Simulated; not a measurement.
## W2CO2 MXene under W2COF MXene, AB: dipole of the cell against applied field, fitted and tested on a withheld row

System: W2CO2 MXene under W2COF MXene, AB, 3 O, 4 W, 2 C and 1 F in the cell. Cell as run: a = 3.118, b = 3.118, c = 30.016 Å, angles 90.0, 90.0, 120.0°, 10 atoms. From the study “Stack of W2CO2 MXene under W2COF MXene, shifted by a third of the diagonal in a perpendicular field”.

Method: plane-wave DFT, PBE-D4, built-in PAW; response to a field along the normal, atoms held. The program's warnings: xc potential rough in thin density. There is no gap over 0.03 eV, with or without the field. The first relaxation ran with spin and lost its moment, and the later runs have none; other magnetic states were not tried. Spin-orbit coupling is left out, which matters for the bands of elements this heavy.

Computed values, one withheld:

```tsv
applied field (V/Å)	dipole of the cell (e·Å)
-0.25	-0.1232
-0.03	0.0091
0	0.0272
0.03	0.0452
0.15	?
0.25	0.1776
```

**Question.** What dipole of the cell should the row at applied field = 0.15 V/Å hold? Fit a suitable law to the other rows.

**Law.** In a weak field the induced dipole is proportional to the field, so the points should lie on a straight line whose intercept is the permanent dipole. In symbols, p = c0 + c1 F, with dipole of the cell in e·Å.

**Fit.** Least squares on 5 rows: the means are 0 for F and 0.02718 for the value; the sums about the means are Sxx = 0.1268 and Sxy = 0.076283. So c1 = Sxy/Sxx = 0.601601 and c0 = 0.02718 − c1 × 0 = 0.02718.

```tsv
applied field (V/Å)	computed	fit	computed − fit
-0.25	-0.1232	-0.12322	0.00002
-0.03	0.0091	0.00913	-0.00003
0	0.0272	0.02718	0.00002
0.03	0.0452	0.04523	-0.00003
0.25	0.1776	0.17758	0.00002
```

The slope, 0.602 e Å²/V, is the response of the cell; times 14.40 eV Å it is a polarisability volume α of 8.66 Å³. Over the cell's area of 8.418 Å², 4πα/A = 12.9 Å, which in a slab model is d (1 − 1/ε).

**Prediction.** At applied field = 0.15 V/Å the law predicts 0.11742 e·Å. The computed value is 0.1174 e·Å, within one unit of its last digit of the prediction. The row lies between fitted rows, so this is an interpolation. The miss is of the size of the rounding of the printed values.

Measured cost of this study's runs, whether or not they are used above (PBE-D4, W4C2O3F, 10 atoms, k-mesh 18×18×1, cutoff 420 eV), all on 8 threads of Intel Xeon Platinum 8259CL at 2.50GHz (Skylake/Cascade Lake), shared host:

| run | runs | wall time |
| --- | --- | --- |
| SCF, bands and DOS | 2 | 53 to 59 s each |
| SCF and bands | 4 | 24 to 26 s each |

[Logs are printed without paths, hosts, clocks, repeated set-up lines and the standing remarks that a program may print on its own settings, such as how far it seeks lower states.]

[Hosts, paths, dates, database ids (printed as entryN), source tags and the programs' standing remarks are cut or masked in the printed files.]

[Maps of the electrostatic potential energy from the program leave out the sawtooth potential of an applied field or a dipole correction, so their vacuum need not be flat; planar profiles and work functions include it.]
